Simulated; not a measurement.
# F on Ir(100): change of the work function, part 3 of 4

Wanted: Δφ(θ) for F/Ir(100), starting from the hollow site.

Plane-wave DFT, PBE, built-in PAW (the session's first sound run).

So far, work function, upper face (eV): step 2 (the clean slab) 5.56; step 3 (17 atoms, coverage 0.25 ML, cell 2x2) 5.94.

## Step 4: Adsorbate added, k-mesh 6×6×1, coverage 0.5 ML

System of this step: Ir8F (F/Ir(100)). The cell holds 18 atoms: 16 Ir and 2 F. Its edges and angles: a = 5.431 Å, b = 5.431 Å, c = 24.243 Å, α = 90.0°, β = 90.0°, γ = 90.0°. Vacuum lies along c.

Another coverage, to see how the dipoles act on each other as their distance changes.

File input.yaml:

```yaml
crystal:
  lattice:
    - [5.4305800796, 0.0, 0.0]
    - [0.0, 5.4305800796, 0.0]
    - [0.0, 0.0, 24.2434852238]
  atoms:
    - { symbol: Ir, position: [0.25, 0.25, 0.3712337528] }
    - { symbol: Ir, position: [0.0, 0.0, 0.4504302867] }
    - { symbol: Ir, position: [0.25, 0.25, 0.5315890833] }
    - { symbol: Ir, position: [0.0, 0.0, 0.6081421498] }
    - { symbol: Ir, position: [0.25, 0.75, 0.3712337528] }
    - { symbol: Ir, position: [0.0, 0.5, 0.4504302867] }
    - { symbol: Ir, position: [0.25, 0.75, 0.5315890833] }
    - { symbol: Ir, position: [0.0, 0.5, 0.6081421498] }
    - { symbol: Ir, position: [0.75, 0.25, 0.3712337528] }
    - { symbol: Ir, position: [0.5, 0.0, 0.4504302867] }
    - { symbol: Ir, position: [0.75, 0.25, 0.5315890833] }
    - { symbol: Ir, position: [0.5, 0.0, 0.6081421498] }
    - { symbol: Ir, position: [0.75, 0.75, 0.3712337528] }
    - { symbol: Ir, position: [0.5, 0.5, 0.4504302867] }
    - { symbol: Ir, position: [0.75, 0.75, 0.5315890833] }
    - { symbol: Ir, position: [0.5, 0.5, 0.6081421498] }
    - { symbol: F, position: [0.25, 0.25, 0.6287662472] }
    - { symbol: F, position: [0.75, 0.75, 0.6287662472] }
kpoints:
  mp_grid: { grid: [6, 6, 1] }
hamiltonian:
  xc: pbe
scf:
  occupations: { method: fermi_dirac, width: 0.1 }
  convergence: { dr2_threshold: 1.0e-08 }
efield:
  axis: 3
  dipole_correction: true
  ramp_position: 0.97
  ramp_width: 0.06
relax:
  f_tol: 0.02
  max_steps: 60
  constraints: [{ sites: [0, 1, 4, 5, 8, 9, 12, 13] }]
output:
  bader: true
  dos: { projected: true, e_range: [-8, 4] }
  write_potential: true
  write_density: true
  volumetric_format: npy
```

On the command line:

```bash
$ dft run input.yaml --threads 4 --pin off --max-ram 12288MiB --backend cpu --events-out ev --progress --plain --runs-dir out
```

Numbers of over 12 decimals in the logs are rounded to 6 here.

Output:

```text
[...]
Crystal: 18 atoms, lattice volume = 714.969 Å³
Basis set: ecut = 420 eV, 13957 PW (Γ), exchange–correlation on 80×80×360 points (8 copies of the dense FFT grid, shifted against one another)
Bands: 172, of which v1, the nominal top of the filled ones, is band 143 counted from 1 (142 counted from 0)
Symmetry: 16 space group operations
[...]
k-points: 10 of 36
[...]
SCF iter   1: F=—  HF=-192560.144275 eV  |F-HF|=—  |Δ(HF+E_count)|=         —  Δρ=2.54e-2  dr2=8.46e1  ethr=1.77e-3  p=0.097 e·Å  D=2.45e-2 V/Å  ΔV_dip=-0.59 eV  dr2_dipole=2.94e1  V_vac-E_F(+/−)=4.27/4.86 eV  ⟨swp⟩=7.5  Hψ=7249  notcnv=0  defer=28
[...]
SCF iter  11: F=-192559.051101 eV  HF=-192559.051101 eV  |F-HF|=1.21e-8  |Δ(HF+E_count)|=   2.65e-8  Δρ=3.78e-7  dr2=2.75e-9  ethr=3.50e-12  p=0.174 e·Å  D=4.40e-2 V/Å  ΔV_dip=-1.07 eV  dr2_dipole=2.06e-10  V_vac-E_F(+/−)=4.48/5.54 eV  ⟨swp⟩=11.0  Hψ=12021  notcnv=0
SCF 1 converged in 11 iterations: F = -192559.051101 eV  dr2 = 2.75e-9
[...]
relax step   1: F+E_penalty+E_count = -192559.05110142 eV  Δ(F+E_penalty+E_count) = +0.000e0 eV  max|allowed force component| = 9.421e0 eV/Å  Δτ_max = 0.0000 Å  (11 SCF iters, accepted)
[...]
SCF iter  11: F=-192563.275736 eV  HF=-192563.275736 eV  |F-HF|=1.36e-8  |Δ(HF+E_count)|=   7.87e-8  Δρ=5.68e-7  dr2=4.53e-9  ethr=3.50e-12  p=0.174 e·Å  D=4.41e-2 V/Å  ΔV_dip=-1.07 eV  dr2_dipole=3.44e-10  V_vac-E_F(+/−)=4.44/5.51 eV  ⟨swp⟩=15.4  Hψ=12834  notcnv=0
SCF 2 converged in 11 iterations: F = -192563.275736 eV  dr2 = 4.53e-9
[...]
relax step   2: F+E_penalty+E_count = -192563.27573647 eV  Δ(F+E_penalty+E_count) = -4.225e0 eV  max|allowed force component| = 7.792e0 eV/Å  Δτ_max = 0.1989 Å  (11 SCF iters, accepted)
SCF iter   1: F=—  HF=-192566.585444 eV  |F-HF|=—  |Δ(HF+E_count)|=         —  Δρ=1.18e-2  dr2=6.49e-1  ethr=3.08e-3  p=0.174 e·Å  D=4.41e-2 V/Å  ΔV_dip=-1.07 eV  dr2_dipole=1.66e-2  V_vac-E_F(+/−)=4.44/5.51 eV  ⟨swp⟩=4.1  Hψ=4373  notcnv=0  defer=30
[...]
SCF iter  11: F=-192566.496135 eV  HF=-192566.496135 eV  |F-HF|=3.30e-8  |Δ(HF+E_count)|=   1.00e-7  Δρ=7.07e-7  dr2=5.45e-9  ethr=3.50e-12  p=0.138 e·Å  D=3.50e-2 V/Å  ΔV_dip=-0.85 eV  dr2_dipole=5.01e-10  V_vac-E_F(+/−)=4.66/5.51 eV  ⟨swp⟩=15.6  Hψ=12955  notcnv=0
SCF 3 converged in 11 iterations: F = -192566.496135 eV  dr2 = 5.45e-9
[...]
relax step   3: F+E_penalty+E_count = -192566.49613504 eV  Δ(F+E_penalty+E_count) = -3.220e0 eV  max|allowed force component| = 5.120e0 eV/Å  Δτ_max = 0.1950 Å  (11 SCF iters, accepted)
[...]
relax step   4: F+E_penalty+E_count = -192568.16438268 eV  Δ(F+E_penalty+E_count) = -1.668e0 eV  max|allowed force component| = 2.675e0 eV/Å  Δτ_max = 0.1948 Å  (11 SCF iters, accepted)
[...]
relax step   5: F+E_penalty+E_count = -192568.89511176 eV  Δ(F+E_penalty+E_count) = -7.307e-1 eV  max|allowed force component| = 1.254e0 eV/Å  Δτ_max = 0.1946 Å  (11 SCF iters, accepted)
[...]
relax step   6: F+E_penalty+E_count = -192569.22150822 eV  Δ(F+E_penalty+E_count) = -3.264e-1 eV  max|allowed force component| = 2.995e-1 eV/Å  Δτ_max = 0.2000 Å  (11 SCF iters, accepted)
SCF iter   1: F=—  HF=-192569.266155 eV  |F-HF|=—  |Δ(HF+E_count)|=         —  Δρ=3.28e-3  dr2=6.61e-1  ethr=2.63e-3  p=-0.111 e·Å  D=-2.80e-2 V/Å  ΔV_dip=0.68 eV  dr2_dipole=2.64e-1  V_vac-E_F(+/−)=6.23/5.56 eV  ⟨swp⟩=3.4  Hψ=2871  notcnv=0  defer=45
[...]
SCF iter  10: F=-192569.248667 eV  HF=-192569.248667 eV  |F-HF|=1.56e-7  |Δ(HF+E_count)|=   1.61e-7  Δρ=1.00e-6  dr2=7.97e-9  ethr=3.50e-12  p=-0.146 e·Å  D=-3.70e-2 V/Å  ΔV_dip=0.90 eV  dr2_dipole=1.53e-10  V_vac-E_F(+/−)=6.44/5.54 eV  ⟨swp⟩=14.4  Hψ=13979  notcnv=0
SCF 7 converged in 10 iterations: F = -192569.248667 eV  dr2 = 7.97e-9
relax step   7: F+E_penalty+E_count = -192569.24866748 eV  Δ(F+E_penalty+E_count) = -2.716e-2 eV  max|allowed force component| = 1.330e-2 eV/Å  Δτ_max = 0.0795 Å  (10 SCF iters, accepted)
[...]
SCF converged after 10 iterations
Free energy (F): -192569.248667 eV
[...]
Internal energy: -192568.432772 eV  (E = F + TS)
E sigma→0 (E₀):  -192568.840720 eV
Entropy (-TS):   -0.815896 eV (-45.328 meV/atom)
Fermi energy:    4.335554 eV
Dipole field:    D = -0.037024 V/Å  (p = -0.146289 e·Å, saw-weighted, corrected)
Work function:   Φ+ = 6.4418 eV   Φ− = 5.5442 eV
[...]
--- Forces (eV/Å), atoms counted from 1 ---
  atom   1  Ir     0.00000000    -0.00000000     0.65460541
  atom   2  Ir     0.00000000     0.00000000    -0.60553132
  atom   3  Ir     0.00000000    -0.00000000    -0.00290216
  atom   4  Ir    -0.00000000    -0.00000000     0.01329694
  atom   5  Ir    -0.00000000     0.00000000     0.54002588
  atom   6  Ir     0.00000000    -0.00000000    -0.60553132
  atom   7  Ir    -0.00000000     0.00000000    -0.00000810
  atom   8  Ir    -0.00000000     0.00000000     0.01329694
  atom   9  Ir    -0.00000000     0.00000000     0.54002588
  atom  10  Ir     0.00000000    -0.00000000    -0.60553132
  atom  11  Ir    -0.00000000     0.00000000    -0.00000810
  atom  12  Ir    -0.00000000     0.00000000     0.01329694
  atom  13  Ir     0.00000000    -0.00000000     0.65460541
  atom  14  Ir     0.00000000     0.00000000    -0.60553132
  atom  15  Ir     0.00000000     0.00000000    -0.00290216
  atom  16  Ir    -0.00000000    -0.00000000     0.01329694
  atom  17  F      0.00000000    -0.00000000    -0.00729328
  atom  18  F      0.00000000    -0.00000000    -0.00729328
  max |Σ_I F_I| component: 8.20e-5 eV/Å
--- Band table (eV; the first three rows and the last of 10) ---
  k-point 0: bands = [... 139 lower, 4.6618, 4.6618, 4.7146, 4.7504, 4.9620, 4.9767, 5.0082, 5.0242, ... 25 higher]
  k-point 1: bands = [... 139 lower, 4.5400, 4.5669, 4.5880, 4.6431, 4.7258, 4.8334, 4.8426, 4.8960, ... 25 higher]
  k-point 2: bands = [... 139 lower, 4.0762, 4.3794, 4.3830, 4.4418, 4.4429, 4.5381, 4.6244, 4.6939, ... 25 higher]
  k-point 9: bands = [... 139 lower, 2.9913, 3.1416, 3.1416, 3.7585, 3.7585, 3.8692, 3.8692, 4.1553, ... 25 higher]
--- Relaxed structure (7 steps of the walk, 7 accepted, 0 SCFs on fresh bases) ---
  F+E_penalty+E_count = -192569.24866748 eV   max|allowed force component| = 1.330e-2 eV/Å
  atoms:
    - { symbol: Ir, position: [0.250000, 0.250000, 0.3712337528] }
    - { symbol: Ir, position: [0.0, 0.0, 0.450430] }
    - { symbol: Ir, position: [0.250000, 0.250000, 0.533185] }
    - { symbol: Ir, position: [0, 0, 0.607727] }
    - { symbol: Ir, position: [0.250000, 0.75, 0.3712337528] }
    - { symbol: Ir, position: [0.0, 0.500000, 0.450430] }
    - { symbol: Ir, position: [0.250000, 0.75, 0.529228] }
    - { symbol: Ir, position: [0, 0.500000, 0.607727] }
    - { symbol: Ir, position: [0.75, 0.250000, 0.3712337528] }
    - { symbol: Ir, position: [0.500000, 0.0, 0.450430] }
    - { symbol: Ir, position: [0.75, 0.250000, 0.529228] }
    - { symbol: Ir, position: [0.500000, 0, 0.607727] }
    - { symbol: Ir, position: [0.75, 0.75, 0.3712337528] }
    - { symbol: Ir, position: [0.500000, 0.500000, 0.450430] }
    - { symbol: Ir, position: [0.75, 0.75, 0.533185] }
    - { symbol: Ir, position: [0.500000, 0.500000, 0.607727] }
    - { symbol: F, position: [0.250000, 0.250000, 0.672608] }
    - { symbol: F, position: [0.75, 0.75, 0.672608] }
--- Bader charges: 18 sites ---
  site symbol  charge [e]  shift [e]
     0     Ir     -0.0551     0.0000
     1     Ir      0.0516     0.0000
     2     Ir      0.0885     0.0001
     3     Ir      0.2196     0.0001
     4     Ir     -0.0711     0.0000
     5     Ir      0.0516     0.0000
     6     Ir      0.0898     0.0001
     7     Ir      0.2197     0.0001
     8     Ir     -0.0711     0.0000
     9     Ir      0.0516     0.0000
    10     Ir      0.0898     0.0001
    11     Ir      0.2196     0.0001
    12     Ir     -0.0551     0.0000
    13     Ir      0.0516     0.0000
    14     Ir      0.0885     0.0001
    15     Ir      0.2196     0.0001
    16      F     -0.5946     0.0000
    17      F     -0.5946     0.0000
  estimated error of the sums over rays = 6.5e-4 e
```

Wall time 4.5 min (4 threads of Arm Neoverse V2, shared host); peak memory 3.1 GiB.

This run has no spin polarisation, although Ir can carry a moment.

The steps of the relaxation:

| step | energy less that of the first step (eV) | largest force component (eV/Å) |
| --- | --- | --- |
| 1 | 0.0000 | 9.4208 |
| 2 | -4.2246 | 7.7922 |
| 3 | -7.4450 | 5.1204 |
| 4 | -9.1133 | 2.6753 |
| 5 | -9.8440 | 1.2538 |
| 6 | -10.1704 | 0.2995 |
| 7 | -10.1976 | 0.0133 |

Forces are held to the 16 operations that the run works with; a distortion that breaks them can't arise in this run.

The atoms that moved most (Å):

| atom | dx | dy | dz | length |
| --- | --- | --- | --- | --- |
| F18 | 0.000 | 0.000 | 1.063 | 1.063 |
| F17 | 0.000 | 0.000 | 1.063 | 1.063 |
| Ir7 | 0.000 | 0.000 | -0.057 | 0.057 |
| Ir11 | 0.000 | 0.000 | -0.057 | 0.057 |
| Ir3 | 0.000 | 0.000 | 0.039 | 0.039 |
| Ir15 | 0.000 | 0.000 | 0.039 | 0.039 |
| Ir16 | 0.000 | 0.000 | -0.010 | 0.010 |
| Ir4 | 0.000 | 0.000 | -0.010 | 0.010 |

The relaxed structure:

```xyz
18
Lattice="5.4306 0.0000 0.0000 0.0000 5.4306 0.0000 0.0000 0.0000 24.2435" Properties=species:S:1:pos:R:3
Ir    1.3576    1.3576    9.0000
Ir    0.0000    0.0000   10.9200
Ir    1.3576    1.3576   12.9263
Ir    0.0000    0.0000   14.7334
Ir    1.3576    4.0729    9.0000
Ir    0.0000    2.7153   10.9200
Ir    1.3576    4.0729   12.8303
Ir    0.0000    2.7153   14.7334
Ir    4.0729    1.3576    9.0000
Ir    2.7153    0.0000   10.9200
Ir    4.0729    1.3576   12.8303
Ir    2.7153    0.0000   14.7334
Ir    4.0729    4.0729    9.0000
Ir    2.7153    2.7153   10.9200
Ir    4.0729    4.0729   12.9263
Ir    2.7153    2.7153   14.7334
F     1.3576    1.3576   16.3064
F     4.0729    4.0729   16.3064
```

This step gave:

| Item | Value |
| --- | --- |
| energy at zero smearing | -192568.8407 eV |
| work function, upper face | 6.442 eV |
| work function, lower face | 5.544 eV |
| dipole along the normal | -0.1463 e·Å |
| step between the vacuum levels | 0.8976 eV |

The density of states has structure finer than the step of the table below, so its rows give means over 0.25 eV, whole bins alone (the curve runs from -8 to 1.98 eV). Peaks (eV: height): -5.260: 46.4, -5.080: 40.1, -4.570: 37.6, -3.460: 62.2, -3.280: 44.1, -3.070: 58.0, -2.110: 49.4.

Density of states against energy, zero at the Fermi level; means over each step:

| energy (eV) | density of states (states/eV a cell) |
| --- | --- |
| -7.75 | 4.10 |
| -7.50 | 9.28 |
| -7.25 | 11.2 |
| -7.00 | 11.3 |
| -6.75 | 17.3 |
| -6.50 | 18.6 |
| -6.25 | 18.9 |
| -6.00 | 17.3 |
| -5.75 | 18.7 |
| -5.50 | 18.7 |
| -5.25 | 19.1 |
| -5.00 | 23.1 |
| -4.75 | 19.2 |
| -4.50 | 27.5 |
| -4.25 | 17.8 |
| -4.00 | 20.3 |
| -3.75 | 17.4 |
| -3.50 | 33.6 |
| -3.25 | 26.0 |
| -3.00 | 25.7 |
| -2.75 | 17.4 |
| -2.50 | 13.4 |
| -2.25 | 23.4 |
| -2.00 | 25.3 |
| -1.75 | 17.1 |
| -1.50 | 19.4 |
| -1.25 | 19.2 |
| -1.00 | 18.6 |
| -0.75 | 24.2 |
| -0.50 | 18.3 |
| -0.25 | 19.4 |
| 0.00 | 27.7 |
| 0.25 | 22.5 |
| 0.50 | 19.9 |
| 0.75 | 23.5 |
| 1.00 | 21.5 |
| 1.25 | 11.5 |
| 1.50 | 9.28 |
| 1.75 | 5.08 |

Projected DOS per atom over height of the atomic layer and energy from the Fermi level. Layers: Ir4 Ir4 Ir4 Ir4 F2 from below.

Ten even steps from '0' (0.04 states/eV) to '9' (2.88 states/eV), each cell a mean:
```
10000
12220
45540
33450
63461
52240
53240
43240
63240
63240
42241
55641
34443
34422
43439
23239
24334
24321
14531
03520
02310
01100
```
Columns: height of the atomic layer (Å) from 9 to 16.3 (not evenly spaced); rows upwards: energy from the Fermi level (eV) from -7.96 to 1.95.

The relaxation took 7 steps and lowered the energy by 10 eV; the largest force on the free atoms ends at 0.013 eV/Å.

The covered face has 6.44 eV, +0.88 eV against the clean one; the bare back face has moved by -0.03 eV, a measure of how thin the slab is.

## Step 5: Adsorbate added, k-mesh 11×11×1, coverage 1 ML

System of this step: Ir4F (F/Ir(100)). The cell holds 5 atoms: 4 Ir and 1 F. Cell: a = 2.715 Å, b = 2.715 Å, c = 24.243 Å, α = 90.0°, β = 90.0°, γ = 90.0°. Vacuum lies along c.

Another coverage, to see how the dipoles act on each other as their distance changes.

input.yaml, the sections that differ from step 4:

```yaml
crystal:
  lattice:
    - [2.7152900398, 0.0, 0.0]
    - [0.0, 2.7152900398, 0.0]
    - [0.0, 0.0, 24.2434852238]
  atoms:
    - { symbol: Ir, position: [0.5, 0.5, 0.3712337528] }
    - { symbol: Ir, position: [0.0, 0.0, 0.4504302867] }
    - { symbol: Ir, position: [0.5, 0.5, 0.5315890833] }
    - { symbol: Ir, position: [0.0, 0.0, 0.6081421498] }
    - { symbol: F, position: [0.5, 0.5, 0.6287662472] }
kpoints:
  mp_grid: { grid: [11, 11, 1] }
relax:
  f_tol: 0.02
  max_steps: 60
  constraints: [{ sites: [0, 1] }]
output:
  bader: true
  write_potential: true
  write_density: true
  volumetric_format: npy
# hamiltonian, scf, efield: as in step 4
```

Output:

```text
[...]
Crystal: 5 atoms, lattice volume = 178.742 Å³
Basis set: ecut = 420 eV, 3565 PW (Γ), exchange–correlation on 40×40×360 points (8 copies of the dense FFT grid, shifted against one another)
Bands: 45, of which v1, the nominal top of the filled ones, is band 38 counted from 1 (37 counted from 0)
Symmetry: 8 space group operations
[...]
- { symbol: Ir, position: [0, 0.0, 0.607161] }
    - { symbol: F, position: [0.500000, 0.500000, 0.669154] }
--- Bader charges: 5 sites ---
  site symbol  charge [e]  shift [e]
     0     Ir     -0.0595     0.0000
     1     Ir      0.0394     0.0000
     2     Ir      0.0997     0.0002
     3     Ir      0.4793     0.0001
     4      F     -0.5589     0.0001
  estimated error of the sums over rays = 6.3e-4 e
[key lines of the parts left out:]
SCF converged after 7 iterations
Free energy (F): -48545.884013 eV
Fermi energy:    4.176616 eV
Dipole field:    D = -0.085243 V/Å  (p = -0.084202 e·Å, saw-weighted, corrected)
Work function:   Φ+ = 7.6419 eV   Φ− = 5.5753 eV
```

Elapsed: 35 s, on 4 threads; peak memory 0.51 GiB.

The steps of the relaxation:

| step | energy less that of the first step (eV) | largest force component (eV/Å) |
| --- | --- | --- |
| 1 | 0.0000 | 9.6555 |
| 2 | -2.5079 | 7.9120 |
| 3 | -4.4027 | 4.3177 |
| 4 | -4.9926 | 1.6122 |
| 5 | -5.2577 | 1.0085 |
| 6 | -5.3393 | 0.0504 |
| 7 | -5.3395 | 0.0077 |

The run keeps the 8 symmetry operations that it works with, so distortions that break them were not tested.

The atoms that moved most (Å):

| atom | dx | dy | dz | length |
| --- | --- | --- | --- | --- |
| F5 | 0.000 | 0.000 | 0.979 | 0.979 |
| Ir4 | 0.000 | 0.000 | -0.024 | 0.024 |

Final coordinates:

```cif
data_structure
_symmetry_space_group_name_H-M 'P 1'
_symmetry_Int_Tables_number 1
_cell_length_a 2.7153
_cell_length_b 2.7153
_cell_length_c 24.2435
_cell_angle_alpha 90.000
_cell_angle_beta 90.000
_cell_angle_gamma 90.000
_cell_volume 178.74
loop_
_atom_site_label
_atom_site_type_symbol
_atom_site_fract_x
_atom_site_fract_y
_atom_site_fract_z
_atom_site_occupancy
Ir1 Ir 0.50000 0.50000 0.37123 1
Ir2 Ir 0.00000 0.00000 0.45043 1
Ir3 Ir 0.50000 0.50000 0.53166 1
Ir4 Ir 0.00000 0.00000 0.60716 1
F5 F 0.50000 0.50000 0.66915 1
```

Running mean over 1.92 Å of the planar mean; the ramp of the sawtooth is left out. Electron's electrostatic potential energy less the Fermi level against z:

z (Å), electron's electrostatic potential energy less the Fermi level (eV) and a bar from the least value:
```
        3        5.6 ###########################
        4        5.6 ###########################
        5        5.6 ###########################
        6        5.5 ###########################
        7        4.8 ##########################
        8       -3.5 ###############
        9      -12.3 ###
       10      -13.2 ##
       11      -13.3 ##
       12      -13.1 ##
       13      -14.0 #
       14      -14.5 
       15      -12.8 ##
       16       -3.8 ###############
       17        3.9 #########################
       18        7.5 ##############################
       19        7.6 ##############################
       20        7.6 ##############################
       21        7.6 ##############################
```

The relaxation took 7 steps and lowered the energy by 5.3 eV; the largest force on the free atoms ends at 0.0077 eV/Å.

The covered face has 7.64 eV, +2.08 eV against the clean one; the bare back face has moved by +0.00 eV, a measure of how thin the slab is.

## Step 6: Work function against coverage

This step: plane-wave DFT, PBE, built-in PAW; work function against coverage.

The runs are now put side by side.

This step gave:

```
work function of the clean face     : 5.562 eV
largest change of the work function : 2.080 eV
```

The work function of the covered face by coverage:

| coverage (adsorbates/nm²) | work function of the covered face (eV) |
| --- | --- |
| 0.00 | 5.56 |
| 3.39 | 5.94 |
| 6.78 | 6.44 |
| 13.56 | 7.64 |

The dipole per adsorbate comes from the change of the cell's dipole. Coverage, by row:

| coverage (1/nm²) | coverage (ML) | work function (eV) | change (eV) | dipole per adsorbate, positive end outwards (debye) | mean height of the added atoms over the highest substrate atom (Å) |
| --- | --- | --- | --- | --- | --- |
| 3.391 | 0.25 | 5.938 | 0.376 | -0.309 | 1.553 |
| 6.782 | 0.5 | 6.442 | 0.8795 | -0.355 | 1.573 |
| 13.56 | 1 | 7.642 | 2.08 | -0.407 | 1.503 |

(Continued in part 4 of 4.)

[Logs are printed without paths, hosts, clocks, repeated set-up lines and the standing remarks that a program may print on its own settings, such as how far it seeks lower states.]

[Hosts, paths, dates, database ids (printed as entryN), source tags and the programs' standing remarks are cut or masked in the printed files.]

[Maps of the electrostatic potential energy from the program leave out the sawtooth potential of an applied field or a dipole correction, so their vacuum need not be flat; planar profiles and work functions include it.]

[The density of states shown here was stored with 400 of the rows of the run's finer table, so its peaks can read low, often by over a quarter, or be missed, and its means over a window can be off by a tenth or more.]
